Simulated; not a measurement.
**What other settings do to the phonons of SnPb (model cell, started as rocksalt type)**

Wanted: the effect of changed and faulty phonon settings on SnPb (model cell, started as rocksalt type).

Program: an electronic-structure code. Level of theory: DFT PBEsol, scalar-relativistic, plane waves, PAW; PAW set soft_1. Results are calculated unless marked as measured.

The structure was built from a prototype and need not be the compound's stable phase.

**1. Starting point**

It takes space group Fm-3m (No. 225, cubic). Conventional cell: a = 6.222 Å, b = 6.222 Å, c = 6.222 Å, α = 90.00°, β = 90.00°, γ = 90.00°. Nearest to Pb lie 6 Sn at 3.11 Å. Nearest to Sn lie 6 Pb at 3.11 Å. Farther neighbours are not listed.

**2. Linear response at the zone centre**

The cell comes from relaxations at this level that are not shown. The zone centre comes first: it holds the modes that light can see, as far as symmetry allows. No field response is asked, since the mesh shows no gap.

The input, input.yaml:

```yaml
crystal:
  lattice:
    - [0.0, 3.1111967091, 3.1111967091]
    - [3.1111967091, 0.0, 3.1111967091]
    - [3.1111967091, 3.1111967091, 0.0]
  atoms:
    - { symbol: Pb, position: [0.0, 0.0, 0.0] }
    - { symbol: Sn, position: [0.5, 0.5, 0.5] }
kpoints:
  mp_grid: { grid: [12, 12, 12] }
hamiltonian:
  xc: pbesol
  pseudopotentials: { kind: paw, paw: { folder: soft_1 }, xc_functional: pbe }
scf:
  occupations: { method: methfessel_paxton, width: 0.2 }
output:
  eigenvalues: true
phonons:
  method: dfpt
```

Command:

```console
$ dft run input.yaml --threads 4 --pin off --max-ram 10240MiB --backend cpu --events-out ev --progress --plain --runs-dir out
```

Numbers of over 12 decimals in the logs are rounded to 6 here.

The log of the run:

```text
Engine: dft, aarch64-unknown-linux-gnu
Pseudopotentials: kind: paw
Pseudopotential: Pb, paw, valence charge 14, recommended cutoff 420 eV (normal), soft_1/Pb.paw
Pseudopotential: Sn, paw, valence charge 14, recommended cutoff 420 eV (normal), soft_1/Sn.paw
Functional definition: PBEsol
  exchange = pbesol_x
  correlation = pbesol_c
Crystal: 2 atoms, lattice volume = 60.230 Å³
Basis set: ecut = 420 eV, 1243 PW (Γ), exchange–correlation on 60×60×60 points (8 copies of the dense FFT grid, shifted against one another)
Bands: 18, of which v1, the nominal top of the filled ones, is band 14 counted from 1 (13 counted from 0)
Symmetry: 48 space group operations
k-points: 163 of 1728 (irreducible under 8 space group operations, time reversal used)
Non-local potential: Pb, projectors of the file, l = 0: 2, l = 1: 2, l = 2: 2, l = 3: 1
Non-local potential: Sn, projectors of the file, l = 0: 2, l = 1: 2, l = 2: 2, l = 3: 1
PAW form: soft (Blöchl's): semilocal exchange-correlation on the pseudo side does not see the compensation charge
PAW frozen core: Pb, regenerated for the run's functional, and the local potential with it (the file was generated under x = pbe(κ = 0.804, μ = 0.219515), c = pbe(β = 0.066725))
PAW frozen core: Sn, regenerated for the run's functional, and the local potential with it (the file was generated under x = pbe(κ = 0.804, μ = 0.219515), c = pbe(β = 0.066725))
PAW one-centre angular grid: Pb, 590 points (default); XC on 64 Gauss nodes
PAW one-centre angular grid: Sn, 590 points (default); XC on 64 Gauss nodes
Initial density: superposition of atomic densities (chi_scale 0.1, normalization cell, long waves kept (reshape's long-wave potential 0.00 eV rms))
Initial wavefunctions: pseudopotential atomic-orbital guess
Functional: x = pbesol(κ = 0.804, μ = 0.123457), c = pbesol(β = 0.046)
SCF iter   1: F=—  HF=-17706.917332 eV  |F-HF|=—  |Δ(HF+E_count)|=         —  Δρ=2.06e-2  dr2=5.04e-1  ethr=3.10e-3  ⟨swp⟩=5.8  Hψ=15631  notcnv=0
preconditioner: auto → Kerker (q_TF=auto, 2.401 Å⁻¹)  [metal: Δε(μ)=0.040 eV  Ē_g=18.426 eV  σ=0.200 eV  W_gap=0.17  n_scr=14 (ndim 8)  ℏωp=25.3 eV  f_vac=0.000  D(μ)=1.49/eV (n_scr^D=14)]
SCF iter   2: F=—  HF=-17706.778615 eV  |F-HF|=—  |Δ(HF+E_count)|=   1.39e-1  S|Δr|=    0.00e0  Δρ=1.15e-2  dr2=1.61e-1  ethr=1.80e-3  ⟨swp⟩=2.0  Hψ=4770  notcnv=0  defer=5
SCF iter   3: F=—  HF=-17706.726268 eV  |F-HF|=—  |Δ(HF+E_count)|=   5.23e-2  S|Δr|=    0.00e0  Δρ=2.74e-3  dr2=7.27e-3  ethr=5.74e-4  ⟨swp⟩=2.3  Hψ=4928  notcnv=0  defer=5
SCF iter   4: F=—  HF=-17706.724513 eV  |F-HF|=—  |Δ(HF+E_count)|=   1.75e-3  S|Δr|=    0.00e0  Δρ=2.99e-4  dr2=4.83e-5  ethr=2.60e-5  ⟨swp⟩=2.9  Hψ=4592  notcnv=0  defer=5
SCF iter   5: F=—  HF=-17706.724529 eV  |F-HF|=—  |Δ(HF+E_count)|=   1.57e-5  S|Δr|=    0.00e0  Δρ=1.32e-4  dr2=1.28e-5  ethr=1.73e-7  ⟨swp⟩=2.0  Hψ=5203  notcnv=0  defer=5
SCF iter   6: F=—  HF=-17706.724532 eV  |F-HF|=—  |Δ(HF+E_count)|=   2.92e-6  S|Δr|=    0.00e0  Δρ=4.86e-5  dr2=2.02e-6  ethr=4.58e-8  ⟨swp⟩=2.8  Hψ=4305  notcnv=0  defer=5
SCF iter   7: F=—  HF=-17706.724535 eV  |F-HF|=—  |Δ(HF+E_count)|=   2.97e-6  S|Δr|=    0.00e0  Δρ=1.24e-5  dr2=1.26e-7  ethr=7.22e-9  ⟨swp⟩=2.0  Hψ=3505  notcnv=0  defer=9
SCF iter   8: F=—  HF=-17706.724535 eV  |F-HF|=—  |Δ(HF+E_count)|=   2.16e-9  S|Δr|=    0.00e0  Δρ=2.13e-6  dr2=4.02e-9  ethr=4.50e-10  ⟨swp⟩=2.1  Hψ=4129  notcnv=0  defer=9
SCF iter   9: F=—  HF=-17706.724535 eV  |F-HF|=—  |Δ(HF+E_count)|=  1.56e-10  S|Δr|=    0.00e0  Δρ=5.92e-7  dr2=1.74e-10  ethr=1.43e-11  ⟨swp⟩=2.1  Hψ=4378  notcnv=0  defer=9
SCF iter  10: F=-17706.724535 eV  HF=-17706.724535 eV  |F-HF|=3.64e-12  |Δ(HF+E_count)|=  2.18e-11  S|Δr|=    0.00e0  Δρ=7.69e-8  dr2=3.44e-12  ethr=1.00e-12  ⟨swp⟩=5.7  Hψ=15781  notcnv=0
SCF 1 converged in 10 iterations: F = -17706.724535 eV  dr2 = 3.44e-12
  greatest PAW one-centre occupation: 0.991 electrons in one spin orbital (limit 2), on the Sn atom at site 1 (counted from 0), in its partial waves of l = 2
DFPT response loops at Γ: preconditioner auto → Kerker (q_TF=auto, 2.401 Å⁻¹) (partly filled bands, converged f_vac=0.000); β = 1.00, the filter's whole step (`scf.mixing.beta` (0.50) is not read by the response loops under this deck's `scf.mixing.preconditioner`; to damp them name `kerker` or `kerker_dos`, under which they read `scf.mixing.beta`, and type it under 1.00, their step now; both keys bind the ground state too); Broyden in place of MSR1
SCF converged after 10 iterations
Stability not checked: this state was not tested for a lower state beside it, because cold or Methfessel-Paxton smearing, or corrected tetrahedra, fill the levels in a way that the test cannot read (fill_not_monotonic; see scf.lower_state_search)
Free energy (F): -17706.724535 eV
Harris-Foulkes:  -17706.724535 eV  (|F-HF|=3.64e-12)
Internal energy: -17706.721402 eV  (E = F + TS)
E sigma→0 (E₀):  -17706.723751 eV
Entropy (-TS):   -0.003133 eV (-1.567 meV/atom)
Fermi energy:    9.954680 eV
--- Per-component energies (eV) ---
  E_band       = -139.186993
  E_kinetic    = 462.096861
  E_local      = -2121.160366  (includes V_loc(G=0)·N_el)
  E_nonlocal   = 454.710570
  E_hartree    = 939.841339
  E_xc         = -328.302720
  E_vxc        = -217.894292  (∫ρ·V_xc dr)
  E_paw        = -14540.392289  (= ΣΔE_a)
  E_vpaw       = -596.622679  (= ΣTr[D̂ρ^β])
  E_aug_tail   = 0.000279  (compensation charges beyond the density's cutoff)
  E_ewald      = -2573.862086
  E_core_change = 0.347010  (= ΣΔE_core)
  E_smearing   = -0.003133  (= −TS)
  E_closure    = -0.000000  (closes the sum)
  Σ components = -17706.724535   (vs F -17706.724535, Δ=0.00e0)
--- Band table (eV; the first three rows and the last of 163) ---
  k-point 0: bands = [... 10 lower, -1.3110, 7.7288, 10.1618, 10.1618, 10.1618, 15.2250, 15.2250, 15.2250]
  k-point 1: bands = [... 10 lower, -1.2312, 7.2164, 10.1793, 10.1793, 10.4861, 14.8605, 14.8744, 14.8744]
  k-point 2: bands = [... 10 lower, -0.9926, 6.1614, 10.2396, 10.2396, 10.9705, 14.1229, 14.1229, 14.1301]
  k-point 162: bands = [... 10 lower, 1.7927, 3.3008, 6.4493, 6.4493, 11.9921, 12.3997, 16.1865, 16.1865]
--- Phonons (Γ-DFPT): 2 representative perturbations + reference, on 163 of 1728 k-points (Σ response iterations 6) ---
  k mesh reduced under 8 symmetry operations, with k and −k counted as one. Each operation leaves every solved perturbation unchanged. A smaller set is not used because it would not reduce the number of displacements times k-points to solve
  ASR residual: 9.389e-6 → 0.000e0 eV/Å²; symmetrization residual: 6.840e-5 eV/Å²
  ASR residual per site (eV/Å²): 8.24e-6 9.39e-6
  Γ frequencies (cm⁻¹): 0.00 0.00 0.00 109.02 109.02 109.02
  non-analytic LO–TO correction: not included (Born effective charges unavailable; polar crystals: no LO–TO splitting at Γ)
```

Wall time 14 s (4 threads of Arm Neoverse V1, shared host); peak memory 0.77 GiB.

In the SCF lines HF is the Harris–Foulkes energy and dr2 the Hartree energy of the density residual, in eV; the loop may stop once dr2 is under the threshold and the program's other checks hold. Hψ counts applications of the Hamiltonian.

Numbers from this step:

| Item | Value |
| --- | --- |
| volume per atom | 30.11 Å³ |
| gap on the k-mesh | 0 eV |
| sum-rule residual before enforcement | 9.39e-6 eV/Å² |
| point group | m-3m |
| highest optical mode at the zone centre (no LO-TO term) | 109.0 cm⁻¹ |
| lowest optical zone-centre mode | 109.0 cm⁻¹ |

Patterns of degenerate modes are one choice out of their space. Modes at Γ, with each element's share of the kinetic energy:

| mode | frequency (cm⁻¹) | symmetry | Pb % | Sn % |
| --- | --- | --- | --- | --- |
| 1 | 0.0 | acoustic | 64 | 36 |
| 2 | 0.0 | acoustic | 64 | 36 |
| 3 | 0.0 | acoustic | 64 | 36 |
| 4 | 109.0 | T1u | 36 | 64 |
| 5 | 109.0 | T1u | 36 | 64 |
| 6 | 109.0 | T1u | 36 | 64 |

Displacements in mode 4 (109.0 cm⁻¹), the largest set to 1:
```
Pb1  0.00  0.00 -0.57
Sn2  0.00  0.00  1.00
```

Before it was imposed, the acoustic sum rule was missed by 9.4e-6 eV/Å². Small misses are needed for a sound result but don't prove that mesh and cutoff are converged. The lowest optical mode is real, 109 cm⁻¹.

**3. The dispersion**

Stability and thermal properties need the whole zone. Linear response on a 4×4×4 q mesh gives force constants as far as a supercell of that size would.

Edit input.yaml of step 2 so:

```diff
@@ -19 +19,8 @@
   method: dfpt
+  qmesh: [4, 4, 4]
+  temperatures: { t_max: 1000, t_step: 50 }
+  qpath:
+    path:
+      - [[0.0, 0.0, 0.0], [0.5, 0.0, 0.5], [0.625, 0.25, 0.625]]
+      - [[0.375, 0.375, 0.75], [0.0, 0.0, 0.0], [0.5, 0.5, 0.5], [0.5, 0.25, 0.75], [0.5, 0.0, 0.5]]
+    npoints: 10
```

The log of the run:

```text
[...]
Crystal: 2 atoms, lattice volume = 60.230 Å³
Basis set: ecut = 420 eV, 1243 PW (Γ), exchange–correlation on 60×60×60 points (8 copies of the dense FFT grid, shifted against one another)
Bands: 18, of which v1, the nominal top of the filled ones, is band 14 counted from 1 (13 counted from 0)
Symmetry: 48 space group operations
k-points: 72 of 1728
[...]
SCF iter   1: F=—  HF=-17706.917297 eV  |F-HF|=—  |Δ(HF+E_count)|=         —  Δρ=2.06e-2  dr2=5.05e-1  ethr=3.10e-3  ⟨swp⟩=5.8  Hψ=6900  notcnv=0
[...]
SCF iter  10: F=-17706.724535 eV  HF=-17706.724535 eV  |F-HF|=3.64e-12  |Δ(HF+E_count)|=  2.91e-11  S|Δr|=    0.00e0  Δρ=7.85e-8  dr2=3.63e-12  ethr=1.00e-12  ⟨swp⟩=5.6  Hψ=6959  notcnv=0
SCF 1 converged in 10 iterations: F = -17706.724535 eV  dr2 = 3.63e-12
[...]
iter 1 solved again at ethr=1.80e-7 eV; its pass at ethr=3.10e-3 eV (dr2=5.03e-5 eV) is discarded
SCF iter   1: F=—  HF=-17706.724534 eV  |F-HF|=—  |Δ(HF+E_count)|=         —  Δρ=1.19e-6  dr2=5.10e-10  ethr=1.80e-7  ⟨swp⟩=3.3  Hψ=10554  notcnv=0
eigensolver tolerance schedule: the retry pair's looser diagonalisation over-reported the residual by 98710.80 of it (diagonalisation noise at an unbounded share of the residual, at the tolerance the schedule requests for it); recorded, not acted on — ethr = c·dr2/N_el stays at c = 1.0e-1
[...]
SCF iter   2: F=—  HF=-17706.724535 eV  |F-HF|=—  |Δ(HF+E_count)|=   5.03e-7  S|Δr|=    0.00e0  Δρ=6.96e-7  dr2=1.85e-10  ethr=1.82e-12  ⟨swp⟩=3.8  Hψ=3495  notcnv=0
[...]
SCF iter   5: F=-17706.724535 eV  HF=-17706.724535 eV  |F-HF|=3.64e-12  |Δ(HF+E_count)|=  3.64e-12  S|Δr|=    0.00e0  Δρ=7.30e-8  dr2=1.74e-12  ethr=1.00e-12  ⟨swp⟩=3.0  Hψ=3202  notcnv=0
SCF 2 converged in 5 iterations: F = -17706.724535 eV  dr2 = 1.74e-12
phonons: the bands overlap, so this run is a metal and interpolates without the dipole-dipole term. If the crystal is really an insulator or semiconductor, its LO-TO splitting is missing
NSCF: frozen V_eff on 72 k-points
WARN: eigensolver did not converge in 2 slots of this pass, the one above among them; of largest residual over every band (k=28): 1 band(s) unlocked (lowest unlocked band 17, counted from 0; max residual 9.47e-6 eV among the unlocked bands, 9.47e-6 eV over every band); of lowest unlocked band (k=28): band 17
[...]
DFPT response loops at q = (0, 0, 0) (fractional): preconditioner auto → Kerker (q_TF=auto, 2.401 Å⁻¹) (partly filled bands, converged f_vac=0.000); β = 1.00, the filter's whole step (`scf.mixing.beta` (0.50) is not read by the response loops under this deck's `scf.mixing.preconditioner`; to damp them name `kerker` or `kerker_dos`, under which they read `scf.mixing.beta`, and type it under 1.00, their step now; both keys bind the ground state too); Broyden in place of MSR1
[...]
SCF converged after 10 iterations
[...]
Free energy (F): -17706.724535 eV
[...]
Internal energy: -17706.721402 eV  (E = F + TS)
E sigma→0 (E₀):  -17706.723751 eV
Entropy (-TS):   -0.003133 eV (-1.567 meV/atom)
Fermi energy:    9.954680 eV
[...]
--- Band table (eV; the first three rows and the last of 72) ---
  k-point 0: bands = [... 10 lower, -1.3110, 7.7288, 10.1618, 10.1618, 10.1618, 15.2250, 15.2250, 15.2250]
  k-point 1: bands = [... 10 lower, -1.2312, 7.2164, 10.1793, 10.1793, 10.4861, 14.8605, 14.8744, 14.8744]
  k-point 2: bands = [... 10 lower, -0.9926, 6.1614, 10.2396, 10.2396, 10.9705, 14.1229, 14.1229, 14.1301]
  k-point 71: bands = [... 10 lower, 1.7927, 3.3008, 6.4493, 6.4493, 11.9921, 12.3997, 16.1865, 16.1865]
--- Phonons (Γ-DFPT): 2 representative perturbations + reference (Σ response iterations 6) ---
  ASR residual: 9.106e-6 → 0.000e0 eV/Å²; symmetrization residual: 6.923e-5 eV/Å²
  ASR residual per site (eV/Å²): 2.43e-6 9.11e-6
  Γ frequencies (cm⁻¹): 0.00 0.00 0.00 109.02 109.02 109.02
--- Phonons (arbitrary-q DFPT): 8 irreducible q on the 4×4×4 mesh ---
  q = [0.0000, 0.0000, 0.0000] (star 1, of the zone-centre solve; hermiticity 4.20e-5, symmetrization 6.99e-12): -0.00 0.00 0.00 109.02 109.02 109.02
  q = [0.0000, 0.0000, 0.2500] (star 8, 2 solved perturbations on 936 of 1728 k-point pairs; hermiticity 9.06e-6, symmetrization 4.30e-12): 38.97 38.97 48.75 65.77 82.73 82.73
[...]
q = [0.0000, 0.2500, 0.2500] (star 6, 4 solved perturbations in 1608 linear systems a pass and spin channel, the states on 510 of 1728 k-point pairs; hermiticity 4.70e-5, symmetrization 8.84e-13): -13.98 -13.98 60.14 86.63 104.02 104.02
[...]
sum rule: each row above includes the acoustic sum rule's correction from the zone centre's row sums; it moved no ω² by more than (0.14 cm⁻¹)²
  mesh force constants: q→R imaginary residual 9.26e-18; ASR residual 9.106e-6 → 0.000e0 eV/Å²; symmetrization residual 2.220e-15 eV/Å²
  interpolated dispersion: 62 rows × 6 modes
  density of states and harmonic sums: on the 20×20×20 q-mesh, interpolated from the force constants of a 4×4×4 supercell (no non-analytic term)
  largest difference from the sums on the solved wave vectors: F 5.39e-2 eV, S 6.38e-5 and C_V 1.01e-5 eV/K
  zero-point energy: 0.023874 eV/cell   skipped modes (ω ≤ 0): 188, of them read as no rigid motion or as one in doubt: 185 (6.349e-1 modes/cell left out, lowest -26.18 cm⁻¹)   left out of the sums: 1.06e-1 of the cell's modes: C_V's classical limit lies that fraction below 3 k_B per atom; for a crystal, a wire or a layer, F and S can be off by more, and a phonons.interpolated_qmesh denser along its periods is the remedy for the sampling
```

It took 6.9 min on 4 threads; peak memory 4.1 GiB.

Numbers from this step:

```
sum-rule residual before enforcement                    : 9.11e-6 eV/Å²
lowest frequency on the path                            : -26.27 cm⁻¹
highest frequency on the path or at a solved wavevector : 112.9 cm⁻¹
lowest mode on the q mesh (acoustic modes at Γ apart)   : -25.37 cm⁻¹
```

Frequencies (cm⁻¹) solved at each irreducible wavevector; negative means imaginary. Frequencies by wavevector, by row:

| q in reciprocal lattice units | star | mode 1 | mode 2 | mode 3 | mode 4 | mode 5 | mode 6 |
| --- | --- | --- | --- | --- | --- | --- | --- |
| 0 0 0 | 1 | 0 | 0 | 0 | 109 | 109 | 109 |
| 0 0 0.25 | 8 | 39 | 39 | 48.8 | 65.8 | 82.7 | 82.7 |
| 0 0 -0.5 | 4 | 61.8 | 61.8 | 71.1 | 78.9 | 78.9 | 94.6 |
| 0 0.25 0.25 | 6 | -14 | -14 | 60.1 | 86.6 | 104 | 104 |
| 0 0.25 -0.5 | 24 | 34.7 | 36.2 | 42.2 | 94 | 96.3 | 103.7 |
| 0 0.25 -0.25 | 12 | -16.1 | 52.8 | 65.4 | 77.7 | 86.1 | 104.2 |
| 0 -0.5 -0.5 | 3 | -25.4 | -22.9 | -22.9 | 110.2 | 110.2 | 112.3 |
| 0.25 -0.5 -0.25 | 6 | -20.6 | -20.6 | 65.9 | 84.6 | 109.2 | 109.2 |

Symmetry leaves 8 wavevectors to solve. The lowest mode among them, the acoustic zeros apart, lies at q = (0, -0.5, -0.5) and is imaginary, 25.4i cm⁻¹, so the energy falls along it.

**4. Test: a key typed from memory**

The change under test: a key typed from memory. Against the base run the input also has no q mesh and a cap on SCF iterations.

This step: DFT PBEsol, scalar-relativistic, plane waves, PAW.

input.yaml, the sections that differ from step 3:

```yaml
scf:
  occupations: { method: methfessel_paxton, width: 0.2 }
  max_iter: 100
phonons:
  method: dfpt
  nq: [2, 2, 2]
# crystal, kpoints, hamiltonian, output: as in step 3
```

The log of the run:

```text
Error: YAML parse error: error: line 21 column 3: unknown field `nq`, expected one of method, supercell, amplitude, qpath, qmesh, interpolated_qmesh, qpoints, eigenvectors, temperatures, dr2_threshold, exx_dynamical_matrix_threshold, symmetry_images, mixed_precision, dielectric, raman, dynamical_quadrupoles, non_analytic_term, field_mesh, carrier_screening, isolated, response_accuracy, lo_to_directions, rigid_motions [...]
  --> <input>:21:3
   |
19 | phonons:
20 |   method: dfpt
21 |   nq: [2, 2, 2]
   |   ^ unknown field `nq`, expected one of method, supercell, amplitude, qpath, qmesh, interpolated_qmesh, qpoints, eigenvectors, temperatures, dr2_threshold, exx_dynamical_matrix_threshold, symmetry_images, mixed_precision, dielectric, raman, dynamical_quadrupoles, non_analytic_term, field_mesh, carrier_screening, isolated, response_accuracy, lo_to_directions, rigid_motions, displaced_sites, displacement_patterns, masses, electron_phonon_deformation_potentials, third_order, lattice_thermal_conductivity, electrical_resistivity, superconductivity, electron_phonon_force_constants, electron_occupations, carrier_mobility, self_consistent, thermal_expansion, commensurate_couplings
```

It took 0.02 s on 4 threads; peak memory 0.023 GiB.

The program refused the input before any cycle.

The program's message: “Error: YAML parse error: error: line 21 column 3: unknown field `nq`, expected one of method, supercell, amplitude, qpath, qmesh, interpolated_qmesh, qpoints, eigenvectors, temperatures, dr2_threshold …”

A key was misspelt on purpose.

(Part 1 of 2 ends here.)

[Logs are printed without paths, hosts, clocks, repeated set-up lines and the standing remarks that a program may print on its own settings, such as how far it seeks lower states.]

[Hosts, paths, dates, database ids (printed as entryN), source tags and the programs' standing remarks are cut or masked in the printed files.]
